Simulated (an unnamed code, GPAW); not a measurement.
**Sc2CS2 MXene bilayer, AA in an electric field**

How does Sc2CS2 MXene bilayer, AA screen a perpendicular field?

Program: GPAW 26.7.0 and the unnamed code. Level of theory: unnamed-code plane waves; layer without images along its normal, relaxation of atoms and in-plane cell, with D3(BJ) dispersion; PAW set soft_1, in the first sound run; inputs show where later runs differ. Results are calculated unless marked as measured.

## (1) Starting point

The cell holds 10 atoms: 4 S, 4 Sc and 2 C. Cell: a = 3.226 Å, b = 3.226 Å, c = 31.233 Å, α = 90.0°, β = 90.0°, γ = 120.0°. Regions: layer 1: Sc2CS2 MXene, 5 atoms (2 S, 2 Sc and 1 C); layer 2: Sc2CS2 MXene, 5 atoms (2 S, 2 Sc and 1 C). Vacuum lies along c.

## (2) Relaxing the atoms

Forces are removed first; all later runs use this geometry.

File input.yaml:

```yaml
crystal:
  lattice:
    - [3.22608, 0.0, 0.0]
    - [-1.61304, 2.7938672346, 0.0]
    - [0.0, 0.0, 31.2327961502]
  atoms:
    - { symbol: S, position: [0.3333333333, 0.6666666667, 0.2561410116] }
    - { symbol: Sc, position: [0.6666666667, 0.3333333333, 0.3133012418] }
    - { symbol: C, position: [0.0, 0.0, 0.3540572859] }
    - { symbol: Sc, position: [0.3333333333, 0.6666666667, 0.3948133301] }
    - { symbol: S, position: [0.6666666667, 0.3333333333, 0.4519735603] }
    - { symbol: S, position: [0.3333333333, 0.6666666667, 0.5480264397] }
    - { symbol: Sc, position: [0.6666666667, 0.3333333333, 0.6051866699] }
    - { symbol: C, position: [0.0, 0.0, 0.6459427141] }
    - { symbol: Sc, position: [0.3333333333, 0.6666666667, 0.6866987582] }
    - { symbol: S, position: [0.6666666667, 0.3333333333, 0.7438589884] }
  periodic: [true, true, false]
kpoints:
  mp_grid: { grid: [12, 12, 1] }
hamiltonian:
  xc: pbe
  dispersion: d3bj
  pseudopotentials: { kind: paw, paw: { folder: soft_1 } }
scf:
  occupations: { method: fermi_dirac, width: 0.05 }
relax:
  f_tol: 0.01
  max_steps: 90
  cell: {}
```

Launch:

```console
$ dft run input.yaml --threads 4 --pin off --max-ram 8192MiB --backend cpu --events-out ev --progress --plain --runs-dir out
```

Numbers of over 12 decimals in the logs are rounded to 6 here.

Log:

```text
Warning: crystal.periodic: the lattice vector that does not repeat stood 0.000° off the slab's normal, 31.233 Å along it as the deck builds it. The run solves the slab on a vector along the normal, 54.266 Å long, with every atom where it was (on the deck's vector they left 16.00 Å outside them, and the widest stretch free of ions among them is 3.00 Å). A fractional position that the run reports is one of the run's ce [...]
crystal.periodic: the lattice vector that does not repeat stood 0.000° off the slab's normal, 31.233 Å along it as the deck builds it. The run solves the slab on a vector along the normal, 54.266 Å long, with every atom where it was (on the deck's vector they left 16.00 Å outside them, and the widest stretch free of ions among them is 3.00 Å). A fractional position that the run reports is one of the run's cell, which [...]
Engine: dft, aarch64-unknown-linux-gnu
Pseudopotentials: kind: paw
Pseudopotential: S, paw, valence charge 6, recommended cutoff 420 eV (normal), soft_1/S.paw
Pseudopotential: Sc, paw, valence charge 11, recommended cutoff 420 eV (normal), soft_1/Sc.paw
Pseudopotential: C, paw, valence charge 4, recommended cutoff 420 eV (normal), soft_1/C.paw
Functional definition: PBE
  parameter kappa = 0.804
  parameter beta = 0.066725
  exchange = pbe_x(kappa = kappa, mu = beta*pi^2/3)
  correlation = pbe_c(beta = beta)
Crystal: 10 atoms, lattice volume = 489.109 Å³
Basis set: ecut = 420 eV, 9721 PW (Γ), exchange–correlation on 48×48×750 points (8 copies of the dense FFT grid, shifted against one another)
Bands: 48, of which v1, the nominal top of the filled ones, is band 38 counted from 1 (37 counted from 0)
Symmetry: 12 space group operations
Space group: P-3m1 (ITA 164), of the structure as read, at distance tolerance 7.9e-5 Å
k-points: 19 of 144
Non-local potential: S, projectors of the file, l = 0: 2, l = 1: 2, l = 2: 1
Non-local potential: Sc, projectors of the file, l = 0: 3, l = 1: 2, l = 2: 3, l = 3: 1
Non-local potential: C, projectors of the file, l = 0: 2, l = 1: 2, l = 2: 1
PAW form: soft (Blöchl's): semilocal exchange-correlation on the pseudo side does not see the compensation charge
PAW one-centre angular grid: S, 110 points (default); XC on 64 Gauss nodes
PAW one-centre angular grid: Sc, 590 points (default); XC on 64 Gauss nodes
PAW one-centre angular grid: C, 110 points (default); XC on 64 Gauss nodes
Initial density: superposition of atomic densities (neutral atoms: chi_scale 0, normalization atom)
Initial wavefunctions: pseudopotential atomic-orbital guess
Functional: x = pbe(κ = 0.804, μ = 0.219515), c = pbe(β = 0.066725)
SCF iter   1: F=—  HF=-12672.938228 eV  |F-HF|=—  |Δ(HF+E_count)|=         —  Δρ=5.98e-2  dr2=5.88e1  ethr=3.10e-3  ⟨swp⟩=11.5  Hψ=5732  notcnv=0  defer=4
preconditioner: auto → LDOS  [metal: Δε(μ)=0.018 eV  Ē_g=7.588 eV  σ=0.050 eV  W_gap=0.09  n_scr=34 (ndim 8)  ℏωp=11.1 eV  f_vac=0.650  D(μ)=6.23/eV (n_scr^D=26)  β→1.0]
SCF iter   2: F=—  HF=-12700.234978 eV  |F-HF|=—  |Δ(HF+E_count)|=    2.73e1  Δρ=1.19e-1  dr2=2.20e2  ethr=3.10e-3  ⟨swp⟩=11.3  Hψ=4566  notcnv=0  defer=61  recentre
SCF iter   3: F=—  HF=-12663.855781 eV  |F-HF|=—  |Δ(HF+E_count)|=    3.64e1  Δρ=1.26e-2  dr2=3.62e0  ethr=3.10e-3  ⟨swp⟩=8.1  Hψ=3930  notcnv=0  defer=33
SCF iter   4: F=—  HF=-12663.455297 eV  |F-HF|=—  |Δ(HF+E_count)|=   4.00e-1  Δρ=5.55e-3  dr2=1.63e-1  ethr=3.10e-3  ⟨swp⟩=2.7  Hψ=1541  notcnv=0  defer=51
SCF iter   5: F=—  HF=-12663.465574 eV  |F-HF|=—  |Δ(HF+E_count)|=   1.03e-2  Δρ=2.40e-3  dr2=5.54e-2  ethr=2.14e-4  ⟨swp⟩=4.4  Hψ=2386  notcnv=0  defer=51
SCF iter   6: F=—  HF=-12663.454923 eV  |F-HF|=—  |Δ(HF+E_count)|=   1.07e-2  Δρ=8.20e-4  dr2=7.38e-3  ethr=7.29e-5  ⟨swp⟩=3.6  Hψ=1930  notcnv=0  defer=51
SCF iter   7: F=—  HF=-12663.453756 eV  |F-HF|=—  |Δ(HF+E_count)|=   1.17e-3  Δρ=2.84e-4  dr2=2.39e-3  ethr=9.71e-6  ⟨swp⟩=2.5  Hψ=1459  notcnv=0  defer=51
SCF iter   8: F=—  HF=-12663.453588 eV  |F-HF|=—  |Δ(HF+E_count)|=   1.68e-4  Δρ=5.27e-5  dr2=4.94e-5  ethr=3.14e-6  ⟨swp⟩=2.3  Hψ=1403  notcnv=0  defer=51
SCF iter   9: F=—  HF=-12663.453324 eV  |F-HF|=—  |Δ(HF+E_count)|=   2.64e-4  Δρ=1.87e-5  dr2=3.92e-6  ethr=6.49e-8  ⟨swp⟩=2.9  Hψ=1780  notcnv=0  defer=51
SCF iter  10: F=—  HF=-12663.453324 eV  |F-HF|=—  |Δ(HF+E_count)|=   2.87e-7  Δρ=9.37e-6  dr2=1.77e-6  ethr=5.16e-9  ⟨swp⟩=3.2  Hψ=2038  notcnv=0  defer=51
SCF iter  11: F=—  HF=-12663.453324 eV  |F-HF|=—  |Δ(HF+E_count)|=   1.02e-7  Δρ=3.07e-6  dr2=2.01e-7  ethr=2.33e-9  ⟨swp⟩=1.7  Hψ=1192  notcnv=0  defer=51
SCF iter  12: F=-12663.453324 eV  HF=-12663.453324 eV  |F-HF|=2.22e-9  |Δ(HF+E_count)|=   1.46e-8  Δρ=1.06e-6  dr2=7.32e-9  ethr=1.32e-10  ⟨swp⟩=6.7  Hψ=3911  notcnv=0
SCF 1 converged in 12 iterations: F = -12663.453324 eV  dr2 = 7.32e-9
  greatest PAW one-centre occupation: 0.998 electrons in one spin orbital (limit 2), on the Sc atom at site 8 (counted from 0), in its partial waves of l = 0
relax step   1: F+E_penalty+E_count = -12663.45332387 eV  Δ(F+E_penalty+E_count) = +0.000e0 eV  max|allowed force component| = 7.491e-1 eV/Å  Δτ_max = 0.0000 Å  P = +9.061 N/m  Ω = 489.109 Å³  fix = [c, alpha, beta]  reactions: c +0.000 N/m  (12 SCF iters, dr2 threshold 1.00e-7 eV, accepted)
Crystal: 10 atoms, lattice volume = 504.029 Å³
Basis set: ecut = 420 eV, 10045 PW (Γ), exchange–correlation on 48×48×750 points (8 copies of the dense FFT grid, shifted against one another)
Initial density: handed on by an earlier stage of this run
Initial wavefunctions: those handed on with the density
SCF iter   1: F=—  HF=-12664.167179 eV  |F-HF|=—  |Δ(HF+E_count)|=         —  Δρ=1.94e-2  dr2=1.12e1  ethr=3.10e-3  ⟨swp⟩=13.4  Hψ=4152  notcnv=0  defer=26
preconditioner: auto → LDOS  [metal: Δε(μ)=0.078 eV  Ē_g=7.132 eV  σ=0.050 eV  W_gap=0.36  n_scr=34 (ndim 8)  ℏωp=11.0 eV  f_vac=0.652  D(μ)=5.80/eV (n_scr^D=24)  β→1.0]
SCF iter   2: F=—  HF=-12663.698265 eV  |F-HF|=—  |Δ(HF+E_count)|=   4.69e-1  Δρ=7.14e-3  dr2=1.08e0  ethr=3.10e-3  ⟨swp⟩=3.9  Hψ=1795  notcnv=0  defer=59
SCF iter   3: F=—  HF=-12663.612880 eV  |F-HF|=—  |Δ(HF+E_count)|=   8.54e-2  Δρ=1.26e-3  dr2=3.49e-2  ethr=1.41e-3  ⟨swp⟩=2.5  Hψ=1372  notcnv=0  defer=57
SCF iter   4: F=—  HF=-12663.617214 eV  |F-HF|=—  |Δ(HF+E_count)|=   4.33e-3  Δρ=3.30e-4  dr2=7.24e-4  ethr=4.59e-5  ⟨swp⟩=3.2  Hψ=1826  notcnv=0  defer=57
SCF iter   5: F=—  HF=-12663.617179 eV  |F-HF|=—  |Δ(HF+E_count)|=   3.46e-5  Δρ=1.60e-4  dr2=2.67e-4  ethr=9.52e-7  ⟨swp⟩=3.2  Hψ=1969  notcnv=0  defer=57
[...]
relax step   7: F+E_penalty+E_count = -12663.85325997 eV  Δ(F+E_penalty+E_count) = -1.776e-3 eV  max|allowed force component| = 6.070e-2 eV/Å  Δτ_max = 0.1249 Å  P = -0.246 N/m  Ω = 563.212 Å³  energy of the carried Pulay correction = -6.160e-3 eV  fix = [c, alpha, beta]  reactions: c -0.000 N/m  (8 SCF iters, dr2 threshold 1.00e-6 eV, accepted)
relax step   8: F+E_penalty+E_count = -12663.85426793 eV  Δ(F+E_penalty+E_count) = -1.008e-3 eV  max|allowed force component| = 7.218e-2 eV/Å  Δτ_max = 0.0574 Å  P = +0.817 N/m  Ω = 563.319 Å³  energy of the carried Pulay correction = -6.169e-3 eV  fix = [c, alpha, beta]  reactions: c +0.000 N/m  (7 SCF iters, dr2 threshold 2.30e-7 eV, accepted)
relax step   9: F+E_penalty+E_count = -12663.85697962 eV  Δ(F+E_penalty+E_count) = -2.712e-3 eV  max|allowed force component| = 6.890e-3 eV/Å  Δτ_max = 0.0355 Å  P = -0.070 N/m  Ω = 563.563 Å³  energy of the carried Pulay correction = -6.188e-3 eV  fix = [c, alpha, beta]  reactions: c -0.000 N/m  (7 SCF iters, dr2 threshold 3.26e-7 eV, accepted)
relax step  10: F+E_penalty+E_count = -12663.85702483 eV  Δ(F+E_penalty+E_count) = -4.521e-5 eV  max|allowed force component| = 7.262e-3 eV/Å  Δτ_max = 0.0129 Å  P = -0.017 N/m  Ω = 563.901 Å³  energy of the carried Pulay correction = -6.214e-3 eV  fix = [c, alpha, beta]  reactions: c -0.000 N/m  (8 SCF iters, dr2 threshold 1.91e-9 eV, accepted)
relax step  11: F+E_penalty+E_count = -12663.87214247 eV  Δ(F+E_penalty+E_count) = -1.512e-2 eV  max|allowed force component| = 6.758e-3 eV/Å  Δτ_max = 0.0000 Å  P = +0.247 N/m  Ω = 563.901 Å³  fix = [c, alpha, beta]  reactions: c +0.000 N/m  stress off target by 2.47e-1 N/m on what of the cell is left free  SCF on the basis re-selected at this cell (its energy is not comparable with the rows above)  (7 SCF iters)
relax step  12: F+E_penalty+E_count = -12663.87216104 eV  Δ(F+E_penalty+E_count) = -1.858e-5 eV  max|allowed force component| = 7.661e-3 eV/Å  Δτ_max = 0.0114 Å  P = -0.114 N/m  Ω = 565.947 Å³  energy of the carried Pulay correction = -1.536e-4 eV  fix = [c, alpha, beta]  reactions: c -0.000 N/m  (7 SCF iters, dr2 threshold 2.39e-8 eV, accepted)
relax step  13: F+E_penalty+E_count = -12663.87223919 eV  Δ(F+E_penalty+E_count) = -7.815e-5 eV  max|allowed force component| = 5.103e-4 eV/Å  Δτ_max = 0.0016 Å  P = -0.004 N/m  Ω = 565.453 Å³  energy of the carried Pulay correction = -1.161e-4 eV  fix = [c, alpha, beta]  reactions: c -0.000 N/m  (6 SCF iters, dr2 threshold 5.08e-9 eV, accepted)
iter 1 solved again at ethr=1.12e-6 eV; its pass at ethr=3.10e-3 eV (dr2=8.50e-4 eV) is discarded
SCF iter   1: F=—  HF=-12663.872272 eV  |F-HF|=—  |Δ(HF+E_count)|=         —  Δρ=1.17e-5  dr2=5.81e-7  ethr=1.12e-6  ⟨swp⟩=5.1  Hψ=8737  notcnv=0
eigensolver tolerance schedule: the retry pair's looser diagonalisation over-reported the residual by 1461.09 of it (diagonalisation noise at 1.12 of the residual, at the tolerance the schedule requests for it); recorded, not acted on — ethr = c·dr2/N_el stays at c = 1.0e-1
preconditioner: auto → LDOS  [metal: Δε(μ)=0.013 eV  Ē_g=7.037 eV  σ=0.050 eV  W_gap=0.06  n_scr=32 (ndim 8)  ℏωp=10.4 eV  f_vac=0.679  D(μ)=6.86/eV (n_scr^D=24)  β→1.0]
SCF iter   2: F=—  HF=-12663.872363 eV  |F-HF|=—  |Δ(HF+E_count)|=   9.15e-5  Δρ=1.30e-5  dr2=1.89e-6  ethr=7.65e-10  ⟨swp⟩=5.2  Hψ=3185  notcnv=0
SCF iter   3: F=—  HF=-12663.872363 eV  |F-HF|=—  |Δ(HF+E_count)|=   2.92e-7  Δρ=4.40e-6  dr2=1.88e-7  ethr=7.65e-10  ⟨swp⟩=3.1  Hψ=1547  notcnv=0
SCF iter   4: F=—  HF=-12663.872363 eV  |F-HF|=—  |Δ(HF+E_count)|=   3.27e-8  Δρ=2.07e-6  dr2=4.43e-8  ethr=2.47e-10  ⟨swp⟩=2.7  Hψ=1399  notcnv=0
SCF iter   5: F=—  HF=-12663.872363 eV  |F-HF|=—  |Δ(HF+E_count)|=   6.81e-9  Δρ=8.92e-7  dr2=7.31e-9  ethr=5.83e-11  ⟨swp⟩=2.6  Hψ=1459  notcnv=0
SCF iter   6: F=—  HF=-12663.872363 eV  |F-HF|=—  |Δ(HF+E_count)|=   2.08e-8  Δρ=1.52e-7  dr2=2.11e-10  ethr=9.62e-12  ⟨swp⟩=3.3  Hψ=1724  notcnv=0
SCF iter   7: F=—  HF=-12663.872363 eV  |F-HF|=—  |Δ(HF+E_count)|=   1.95e-8  Δρ=5.65e-8  dr2=3.26e-11  ethr=1.00e-12  ⟨swp⟩=2.2  Hψ=1305  notcnv=0
SCF iter   8: F=-12663.872363 eV  HF=-12663.872363 eV  |F-HF|=1.92e-9  |Δ(HF+E_count)|=  1.07e-10  Δρ=1.26e-8  dr2=1.35e-12  ethr=1.00e-12  ⟨swp⟩=9.2  Hψ=5549  notcnv=0
SCF 14 converged in 8 iterations: F = -12663.872363 eV  dr2 = 1.35e-12
relax step  14: F+E_penalty+E_count = -12663.87236277 eV  Δ(F+E_penalty+E_count) = -1.236e-4 eV  max|allowed force component| = 5.394e-4 eV/Å  Δτ_max = 0.0000 Å  P = -0.004 N/m  Ω = 565.453 Å³  fix = [c, alpha, beta]  reactions: c -0.000 N/m  stress off target by 3.91e-3 N/m on what of the cell is left free  SCF on the basis re-selected at this cell (its energy is not comparable with the rows above)  (8 SCF iters)
basis re-selected at this cell: Δ(F+E_penalty+E_count) = -1.236e-4 eV, ΔP = +0.000 N/m vs the last step (what re-selecting the basis moved, of the pressure what is left beyond the Pulay correction that the steps carried, after the strain that the cell walked since its last selection, with what the two solves' SCF thresholds leave and, on support functions, any second-order correction that the steps lacked; it is no m [...]
SCF converged after 8 iterations
Free energy (F): -12663.872363 eV
Harris-Foulkes:  -12663.872363 eV  (|F-HF|=1.92e-9)
Internal energy: -12663.814954 eV  (E = F + TS)
E sigma→0 (E₀):  -12663.843658 eV
Entropy (-TS):   -0.057409 eV (-5.741 meV/atom)
Fermi energy:    -6.841036 eV
--- Per-component energies (eV) ---
  E_band       = -1705.435275
  E_kinetic    = 1421.070964
  E_local      = -419488.081191  (includes V_loc(G=0)·N_el)
  E_nonlocal   = 750.433192
  E_hartree    = 208610.205843
  E_xc         = -794.149691
  E_vxc        = -870.186128  (∫ρ·V_xc dr)
  E_paw        = -6592.756285  (= ΣΔE_a)
  E_vpaw       = -739.083870  (= ΣTr[D̂ρ^β])
  E_aug_tail   = 0.000198  (compensation charges beyond the density's cutoff)
  E_ewald      = 203432.500728
  E_disp       = -3.038710  (pairwise vdW)
  E_smearing   = -0.057409  (= −TS)
  E_closure    = -0.000000  (closes the sum)
  Σ components = -12663.872363   (vs F -12663.872363, Δ=0.00e0)
--- Forces (eV/Å), atoms counted from 1 ---
  atom   1  S      0.00000000     0.00000000    -0.00038164
  atom   2  Sc     0.00000000    -0.00000000     0.00011294
  atom   3  C      0.00000000     0.00000000     0.00012196
  atom   4  Sc     0.00000000     0.00000000     0.00053944
  atom   5  S      0.00000000     0.00000000    -0.00036109
  atom   6  S      0.00000000     0.00000000     0.00036109
  atom   7  Sc     0.00000000     0.00000000    -0.00053944
  atom   8  C      0.00000000     0.00000000    -0.00012196
  atom   9  Sc    -0.00000000     0.00000000    -0.00011294
  atom  10  S      0.00000000     0.00000000     0.00038164
  max |Σ_I F_I| component: 1.16e-18 eV/Å
--- 2D stress c σ (N/m, compression-positive) ---
       -0.003914       0.000000       0.000000
       -0.000000      -0.003914      -0.000000
        0.000000      -0.000000      -0.000000
  P = ½ c Tr σ = -0.0039 N/m
--- Relaxed structure (12 steps of the walk, 12 accepted, 2 SCFs on fresh bases) ---
  F+E_penalty+E_count = -12663.87236277 eV   max|allowed force component| = 5.394e-4 eV/Å   (the final SCF, on the basis selected at the relaxed cell)
  cell:  # Å, volume = 565.4533 Å³
    - [3.468732, 0, 0]
    - [-1.734366, 3.004010, 0]
    - [0, 0, 54.265592]
  atoms:
    - { symbol: S, position: [0.333333, 0.666667, 0.159524] }
    - { symbol: Sc, position: [0.666667, 0.333333, 0.186527] }
    - { symbol: C, position: [1.5944471759224144e-17, 0, 0.211173] }
    - { symbol: Sc, position: [0.333333, 0.666667, 0.235402] }
    - { symbol: S, position: [0.666667, 0.333333, 0.262340] }
    - { symbol: S, position: [0.333333, 0.666667, 0.313214] }
    - { symbol: Sc, position: [0.666667, 0.333333, 0.340153] }
    - { symbol: C, position: [-1.5944471759224082e-17, 0, 0.364381] }
    - { symbol: Sc, position: [0.333333, 0.666667, 0.389028] }
    - { symbol: S, position: [0.666667, 0.333333, 0.416030] }
```

Run time: 90 s. Hardware: 4 threads of Arm Neoverse V2, shared host; peak memory 1.3 GiB.

The steps of the relaxation:

```csv
step,energy less that of the first step (eV),largest force component (eV/Å),volume (Å³)
1,0.0000,0.7491,489.11
2,-0.1638,0.3323,504.03
3,-0.2117,0.4289,524.53
4,-0.2724,0.3484,530.00
5,-0.3609,0.0744,542.97
6,-0.3982,0.1267,561.25
7,-0.3999,0.0607,563.21
8,-0.4009,0.0722,563.32
9,-0.4037,0.0069,563.56
10,-0.4037,0.0073,563.90
11*,-0.4188,0.0068,563.90
12,-0.4188,0.0077,565.95
13,-0.4189,0.0005,565.45
14*,-0.4190,0.0005,565.45
```

Relaxation steps marked * repeat the geometry before them on a plane-wave basis chosen anew for their cell, so energy and pressure can jump there.

Forces are held to the 12 operations that the run works with; a distortion that breaks them can't arise in this run.

```csv
cell as run,before,after,change
a (Å),3.226,3.469,+7.5 %
b (Å),3.226,3.469,+7.5 %
```

The atoms that moved most (Å, along periodic axes as changes of fractional coordinates times the final cell, across vacuum about the mean position):

```csv
atom,dx,dy,dz,length
S10,0.000,0.000,-0.657,0.657
S1,0.000,0.000,0.657,0.657
Sc7,0.000,0.000,-0.443,0.443
Sc4,0.000,0.000,0.443,0.443
C3,0.000,0.000,0.401,0.401
C8,0.000,0.000,-0.401,0.401
Sc2,0.000,0.000,0.337,0.337
Sc9,0.000,0.000,-0.337,0.337
```

This step gave:

| Quantity | Value |
| --- | --- |
| free energy | -12663.8724 eV |
| smearing term TS | 0.05741 eV |
| symmetry operations | 12 |

The relaxation lowered the energy of the cell by 0.419 eV.

(Part 1 of 2 ends here.)

[Logs are printed without paths, hosts, clocks, repeated set-up lines and the standing remarks that a program may print on its own settings, such as how far it seeks lower states.]

[Hosts, paths, dates, database ids (printed as entryN), source tags and the programs' standing remarks are cut or masked in the printed files.]
